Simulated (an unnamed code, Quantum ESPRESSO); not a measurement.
# Charging Ru(0001), 4 layers, part 5 of 6

How does the Fermi level of Ru(0001), 4 layers move as charge is added against a counter-electrode?

Quantum ESPRESSO 7.5; plane-wave DFT, LDA, GBRV ultrasoft pseudopotentials; geometry by the unnamed code with PAW datasets.

So far. Step 8 (SCF with pw.x: charge 0.0379 e): Gauss's law asks for a slope of 180.95 q/A = 1.086 eV/Å in the gap; the run gives 1.087. Step 10 (SCF with pw.x: constant Fermi level -3.0 eV): Gauss's law asks for a slope of 180.95 q/A = -0.776 eV/Å in the gap; the run gives -0.771.

## Step 11: Ground state: constant Fermi level -4.0 eV

Contents of mu1.in:

```
&control
  prefix = 'mu1'
  outdir = './out'
  pseudo_dir = './pseudo'
  calculation = 'scf'
  tprnfor = .true.
/
&system
  ibrav = 0
  nat = 4
  ntyp = 1
  ecutwfc = 40
  ecutrho = 200
  occupations = 'smearing'
  smearing = 'mv'
  degauss = 0.02
  assume_isolated = 'esm'
  esm_bc = 'bc3'
  lgcscf = .true.
  gcscf_mu = -4.0
  gcscf_conv_thr = 0.001
/
&electrons
  conv_thr = 1e-09
  mixing_beta = 0.2
  electron_maxstep = 160
  mixing_mode = 'TF'
  diagonalization = 'rmm-davidson'
  diago_rmm_conv = .false.
  diago_full_acc = .true.
/
ATOMIC_SPECIES
  Ru  101.0700  ru_lda_v1.2.uspp.F.UPF
CELL_PARAMETERS angstrom
  2.69999999998962 0.00000000000000 0.00000000000000
  1.34999999999481 2.33826859020899 0.00000000000000
  0.00000000000000 0.00000000000000 21.41520000000000
ATOMIC_POSITIONS crystal
  Ru  0.666666666667 0.666666666667 -0.032226133169
  Ru  0.000000000000 0.000000000000 0.067628175931
  Ru  0.666666666667 0.666666666667 0.168306142572
  Ru  -0.000000000000 -0.000000000000 0.265705157414
K_POINTS automatic
  12 12 1 0 0 0
```

On the command line:

```
> OMP_NUM_THREADS=1 mpirun -n 4 pw.x -nk 4 -in mu1.in > mu1.out
```

The log of the run:

```text
[banner, memory and clock lines left out]
Program PWSCF v.7.5 starts

          URL

     Message from routine iosys:
     eigenvalues have to be converged: diago_rmm_conv=.TRUE.
     Message from routine setup:
     using ibrav=0 with symmetry is DISCOURAGED, use correct ibrav instead

     G-vector sticks info

     bravais-lattice index     =            0
     lattice parameter (alat)  =       5.1023  a.u.
     unit-cell volume          =     912.3824 (a.u.)^3
     number of atoms/cell      =            4
     number of atomic types    =            1
     number of electrons       =        64.00
     number of Kohn-Sham states=           38
     kinetic-energy cutoff     =      40.0000  Ry
     charge density cutoff     =     200.0000  Ry
     scf convergence threshold =      1.0E-09
     mixing beta               =       0.2000
     number of iterations used =            8  TF        mixing
     Exchange-correlation= SLA  PZ   NOGX NOGC
                           (   1   1   0   0   0   0   0)

     Effective Screening Medium Method
     Boundary Conditions: Vacuum-Slab-Metal
     total charge in unit cell        =   0.0000
     grid points for fit at edges     =        4

     >>>>> Grand-Canonical SCF is activated <<<<<
     Initial Total Charge  =     0.000000 e
     Target Fermi Energy   =    -4.000000 eV
     Thr. of Fermi Energy  =     0.001000 eV
     Wave-shift of Kerker  =     0.400000 bohr^-1
     Wave-shift of Hartree =     1.500000 bohr^-1
     Mixing Rate of Fermi  =     0.050000

     celldm(1)=   5.102261  celldm(2)=   0.000000  celldm(3)=   0.000000
     celldm(4)=   0.000000  celldm(5)=   0.000000  celldm(6)=   0.000000

     crystal axes: (cart. coord. in units of alat)
               a(1) = (   1.000000   0.000000   0.000000 )
               a(2) = (   0.500000   0.866025   0.000000 )
               a(3) = (   0.000000   0.000000   7.931556 )

     reciprocal axes: (cart. coord. in units 2 pi/alat)
               b(1) = (  1.000000 -0.577350  0.000000 )
               b(2) = (  0.000000  1.154701  0.000000 )
               b(3) = (  0.000000  0.000000  0.126079 )

     PseudoPot. # 1 for Ru read from file:
     ./pseudo/ru_lda_v1.2.uspp.F.UPF
     Pseudo is Ultrasoft + core correction, Zval = 16.0
     Generated by new atomic code, or converted to UPF format
     Using radial grid of  967 points,  6 beta functions with:
                l(1) =   0
                l(2) =   0
                l(3) =   1
                l(4) =   1
                l(5) =   2
                l(6) =   2
     Q(r) pseudized with  8 coefficients,  rinner =    1.300   1.300   1.300
                                                       1.300   1.300

     atomic species   valence    mass     pseudopotential
     Ru               16.00   101.07000     Ru( 1.00)

[...]
4        Ru     tau(   4) = (   0.0000000   0.0000000   2.1074552  )

     number of k points=    19  Marzari-Vanderbilt smearing, width (Ry)=  0.0200
                       cart. coord. in units 2pi/alat
        k(    1) = (   0.0000000   0.0000000   0.0000000), wk =   0.0138889
        k(    2) = (   0.0000000   0.0962250   0.0000000), wk =   0.0833333
        k(    3) = (   0.0000000   0.1924501   0.0000000), wk =   0.0833333
        k(    4) = (   0.0000000   0.2886751   0.0000000), wk =   0.0833333
        k(    5) = (   0.0000000   0.3849002   0.0000000), wk =   0.0833333
        k(    6) = (   0.0000000   0.4811252   0.0000000), wk =   0.0833333
        k(    7) = (   0.0000000  -0.5773503   0.0000000), wk =   0.0416667
        k(    8) = (   0.0833333   0.1443376   0.0000000), wk =   0.0833333
        k(    9) = (   0.0833333   0.2405626   0.0000000), wk =   0.1666667
        k(   10) = (   0.0833333   0.3367877   0.0000000), wk =   0.1666667
        k(   11) = (   0.0833333   0.4330127   0.0000000), wk =   0.1666667
        k(   12) = (   0.0833333  -0.6254628   0.0000000), wk =   0.1666667
        k(   13) = (   0.1666667   0.2886751   0.0000000), wk =   0.0833333
        k(   14) = (   0.1666667   0.3849002   0.0000000), wk =   0.1666667
        k(   15) = (   0.1666667  -0.6735753   0.0000000), wk =   0.1666667
        k(   16) = (   0.1666667  -0.5773503   0.0000000), wk =   0.0833333
        k(   17) = (   0.2500000  -0.7216878   0.0000000), wk =   0.0833333
        k(   18) = (   0.2500000  -0.6254628   0.0000000), wk =   0.1666667
        k(   19) = (   0.3333333  -0.5773503   0.0000000), wk =   0.0277778

     Dense  grid:    43623 G-vectors     FFT dimensions: (  24,  24, 192)

     Smooth grid:    31201 G-vectors     FFT dimensions: (  24,  24, 180)

     Initial potential from superposition of free atoms

     starting charge      60.0000, renormalised to      64.0000

     negative rho (up, down):  3.009E-01 0.000E+00
     Starting wfcs are   52 randomized atomic wfcs

     Self-consistent Calculation

     iteration #  1     ecut=    40.00 Ry     beta= 0.20
     Davidson diagonalization with overlap
     ethr =  1.00E-05,  avg # of iterations = 85.1

     negative rho (up, down):  2.931E-01 0.000E+00

     total energy              =    -778.32103612 Ry
     estimated scf accuracy    <       3.48193743 Ry

     total charge of GC-SCF    =       0.01778297 e
     the Fermi energy          =       0.33364455 eV
                        (error :       4.33364455 eV)

     iteration #  2     ecut=    40.00 Ry     beta= 0.20
     Davidson diagonalization with overlap
     ethr =  1.00E-05,  avg # of iterations = 58.1

     negative rho (up, down):  2.906E-01 0.000E+00

     total energy              =    -776.90721034 Ry
     estimated scf accuracy    <       1.56180011 Ry

     total charge of GC-SCF    =       0.01504993 e
     the Fermi energy          =      -4.41372071 eV
                        (error :       0.41372071 eV)

     iteration #  3     ecut=    40.00 Ry     beta= 0.20
     RMM-DIIS diagonalization
     c_bands:  7 eigenvalues not converged
     c_bands:  8 eigenvalues not converged
     c_bands:  8 eigenvalues not converged
[MPI's abort notice left out]

"abort". This may have caused other processes in the application to be
terminated by signals sent by prterun (as reported here).
```

The run ended with an error.

## Step 12: Self-consistent run: between two electrodes with a field of 0.002 Ry/bohr

bc2 puts electrodes at both ends of the cell; esm_efield times the cell length sets the bias between them, and the slab stays neutral.

Contents of bc2.in:

```
&control
  prefix = 'bc2'
  outdir = './out'
  pseudo_dir = './pseudo'
  calculation = 'scf'
  tprnfor = .true.
/
&system
  ibrav = 0
  nat = 4
  ntyp = 1
  ecutwfc = 40
  ecutrho = 200
  occupations = 'smearing'
  smearing = 'mv'
  degauss = 0.02
  assume_isolated = 'esm'
  esm_bc = 'bc2'
  esm_efield = 0.002
/
&electrons
  conv_thr = 1e-07
  mixing_beta = 0.4
  electron_maxstep = 120
  mixing_mode = 'local-TF'
/
ATOMIC_SPECIES
  Ru  101.0700  ru_lda_v1.2.uspp.F.UPF
CELL_PARAMETERS angstrom
  2.69999999998962 0.00000000000000 0.00000000000000
  1.34999999999481 2.33826859020899 0.00000000000000
  0.00000000000000 0.00000000000000 21.41520000000000
ATOMIC_POSITIONS crystal
  Ru  0.666666666667 0.666666666667 -0.148965645291
  Ru  0.000000000000 0.000000000000 -0.049111336191
  Ru  0.666666666667 0.666666666667 0.051566630450
  Ru  -0.000000000000 -0.000000000000 0.148965645291
K_POINTS automatic
  12 12 1 0 0 0
```

On the command line:

```
> OMP_NUM_THREADS=1 mpirun -n 4 pw.x -nk 4 -in bc2.in > bc2.out
```

The log of the run:

```text
[banner, memory and clock lines left out]
Program PWSCF v.7.5 starts
[citation notice left out]

[...]
Message from routine setup:
[...]
bravais-lattice index     =            0
     lattice parameter (alat)  =       5.1023  a.u.
     unit-cell volume          =     912.3824 (a.u.)^3
     number of atoms/cell      =            4
     number of atomic types    =            1
     number of electrons       =        64.00
     number of Kohn-Sham states=           38
     kinetic-energy cutoff     =      40.0000  Ry
     charge density cutoff     =     200.0000  Ry
     scf convergence threshold =      1.0E-07
     mixing beta               =       0.4000
     number of iterations used =            8  local-TF  mixing
     Exchange-correlation= SLA  PZ   NOGX NOGC
                           (   1   1   0   0   0   0   0)

     Effective Screening Medium Method
     Boundary Conditions: Metal-Slab-Metal
     total charge in unit cell        =   0.0000
     field strength                   =   0.0020 Ry/a.u.
     grid points for fit at edges     =        4

[...]
PseudoPot. # 1 for Ru read from file:
     ./pseudo/ru_lda_v1.2.uspp.F.UPF
     Pseudo is Ultrasoft + core correction, Zval = 16.0
     Generated by new atomic code, or converted to UPF format
     Using radial grid of  967 points,  6 beta functions with:
                l(1) =   0
                l(2) =   0
                l(3) =   1
                l(4) =   1
                l(5) =   2
                l(6) =   2
     Q(r) pseudized with  8 coefficients,  rinner =    1.300   1.300   1.300
                                                       1.300   1.300

     atomic species   valence    mass     pseudopotential
     Ru               16.00   101.07000     Ru( 1.00)

      6 Sym. Ops. (no inversion) found

[...]
number of k points=    19  Marzari-Vanderbilt smearing, width (Ry)=  0.0200
[...]
Dense  grid:    43623 G-vectors     FFT dimensions: (  24,  24, 192)

     Smooth grid:    31201 G-vectors     FFT dimensions: (  24,  24, 180)

     Initial potential from superposition of free atoms

     starting charge      60.0000, renormalised to      64.0000

     negative rho (up, down):  2.995E-01 0.000E+00
     Starting wfcs are   52 randomized atomic wfcs

     Self-consistent Calculation

     iteration #  1     ecut=    40.00 Ry     beta= 0.40
     Davidson diagonalization with overlap
     ethr =  1.00E-02,  avg # of iterations =  2.2

     negative rho (up, down):  3.019E-01 0.000E+00

     total energy              =    -778.09410485 Ry
     estimated scf accuracy    <       4.81671301 Ry

     iteration #  2     ecut=    40.00 Ry     beta= 0.40
[...]
negative rho (up, down):  3.438E-01 0.000E+00

[...]
total energy              =    -776.55547491 Ry
     estimated scf accuracy    <       2.80119907 Ry

     iteration #  3     ecut=    40.00 Ry     beta= 0.40
[...]
negative rho (up, down):  3.391E-01 0.000E+00

[...]
total energy              =    -777.33091053 Ry
     estimated scf accuracy    <       0.25876096 Ry

     iteration #  4     ecut=    40.00 Ry     beta= 0.40
[...]
negative rho (up, down):  3.396E-01 0.000E+00

[...]
total energy              =    -777.53518636 Ry
     estimated scf accuracy    <       0.03270898 Ry

     iteration #  5     ecut=    40.00 Ry     beta= 0.40
[...]
negative rho (up, down):  3.392E-01 0.000E+00

[...]
total energy              =    -777.55145732 Ry
     estimated scf accuracy    <       0.01330257 Ry

     iteration #  6     ecut=    40.00 Ry     beta= 0.40
[...]
c_bands:  1 eigenvalues not converged
[...]
negative rho (up, down):  3.400E-01 0.000E+00

[...]
total energy              =    -777.55031186 Ry
     estimated scf accuracy    <       0.01060369 Ry

[...]
iteration # 20     ecut=    40.00 Ry     beta= 0.40
[...]
negative rho (up, down):  2.906E-01 0.000E+00

[...]
total energy              =    -777.56115805 Ry
     estimated scf accuracy    <       0.00000069 Ry

     iteration # 21     ecut=    40.00 Ry     beta= 0.40
[...]
c_bands:  1 eigenvalues not converged
     c_bands:  1 eigenvalues not converged
[...]
negative rho (up, down):  2.905E-01 0.000E+00

[...]
total energy              =    -777.56115404 Ry
     estimated scf accuracy    <       0.00000048 Ry

     iteration # 22     ecut=    40.00 Ry     beta= 0.40
[...]
c_bands:  1 eigenvalues not converged
[...]
negative rho (up, down):  2.906E-01 0.000E+00

[...]
total energy              =    -777.56115466 Ry
     estimated scf accuracy    <       0.00000046 Ry

     iteration # 23     ecut=    40.00 Ry     beta= 0.40
[...]
c_bands:  1 eigenvalues not converged
[...]
negative rho (up, down):  2.906E-01 0.000E+00

[...]
End of self-consistent calculation

          k = 0.0000 0.0000 0.0000 (  3873 PWs)   bands (ev):

   -78.0013 -77.8947 -77.5144 -77.4701 -48.4123 -47.9729 -47.6034 -47.6034
   -47.5115 -47.5115 -47.4454 -47.3153 -47.1248 -47.1248 -47.0792 -47.0792
   -12.5017 -11.3001 -10.8790 -10.5539  -7.7533  -7.7533  -7.5782  -7.5782
    -7.5578  -7.4702  -7.0070  -7.0070  -6.8797  -6.8797  -6.6962  -5.7194
    -5.7194  -4.8146  -4.7253  -4.7253  -3.8954  -3.8865

          k = 0.0000 0.0962 0.0000 (  3859 PWs)   bands (ev):

   -77.9922 -77.8883 -77.5077 -77.4632 -48.3943 -47.9752 -47.6481 -47.6185
   -47.5863 -47.5223 -47.4180 -47.3239 -47.1719 -47.1363 -47.1278 -47.0909
   -12.2526 -11.0640 -10.6674 -10.3090  -8.0238  -7.8429  -7.7330  -7.5693
    -7.4955  -7.4163  -7.1115  -6.9764  -6.8477  -6.7115  -6.6274  -5.8895
    -5.7764  -5.2862  -5.0098  -4.7845  -4.4729  -3.9012

[...]
the Fermi energy is    -4.9080 ev

!    total energy              =    -777.56112461 Ry
     estimated scf accuracy    <       0.00000006 Ry
     smearing contrib. (-TS)   =       0.00074224 Ry
     internal energy E=F+TS    =    -777.56186684 Ry

     The total energy is F=E-TS. E is the sum of the following terms:
     one-electron contribution =  -34318.81175844 Ry
     hartree contribution      =   17139.76424135 Ry
     xc contribution           =    -102.79605165 Ry
     ewald contribution        =   16504.28170190 Ry

     convergence has been achieved in  23 iterations

     negative rho (up, down):  2.906E-01 0.000E+00

     Forces acting on atoms (cartesian axes, Ry/au):

     atom    1 type  1   force =    -0.00000000   -0.00000000    0.04495797
     atom    2 type  1   force =     0.00000000    0.00000000   -0.01817695
     atom    3 type  1   force =     0.00000000    0.00000000    0.00133304
     atom    4 type  1   force =     0.00000000    0.00000000   -0.02831738

     Total force =     0.056172     Total SCF correction =     0.002366

[...]
```

This step gave:

* Fermi energy: -4.908 eV
* slope of the potential below: -0.09283 eV/Å
* vacuum line at the lower end of the cell, over the Fermi level: 6.010 eV
* slope of the potential above: -0.09245 eV/Å
* vacuum line at the upper end of the cell, over the Fermi level: 4.908 eV

The potential energy, planar mean oscillates, so the rows of the table below give means over windows of 1 Å about each position, cut where the curve ends. Its maxima inside the range that stand out by 2 % of the span (Å: eV): -2.1: -1.47, 0.0: -1.57, 2.1: -2.12. Its minima: -3.2: -48.2, -1.0: -48.6, 1.1: -49.1, 3.2: -48.3.

Electrostatic potential energy of an electron; zero at the Fermi level. Table of potential energy, planar mean by z; means over each step:

```tsv
z (Å)	potential energy, planar mean (eV)
-10	5.94
-9	5.85
-8	5.76
-7	5.66
-6	5.51
-5	4.65
-4	-6.95
-3	-32.7
-2	-5.82
-1	-35.4
0	-4.99
1	-34.9
2	-7.24
3	-32.8
4	-7.00
5	4.55
6	5.27
7	5.25
8	5.16
9	5.07
10	4.97
```

The set field of 0.051 V/Å over 21.4 Å is a bias of 1.10 V; the two ends of the cell differ by 1.10 eV. The slope in the vacuum is 0.092 eV/Å in size, more than the set field, because the slab carries little of the drop.

(Part 5 of 6 ends here.)

[Logs are printed without paths, hosts, clocks, repeated set-up lines and the standing remarks that a program may print on its own settings, such as how far it seeks lower states.]

[Hosts, paths, dates, database ids (printed as entryN), source tags and the programs' standing remarks are cut or masked in the printed files.]

[Maps of the electrostatic potential energy from the unnamed code leave out the sawtooth potential of an applied field or a dipole correction, so their vacuum need not be flat; planar profiles and work functions include it.]
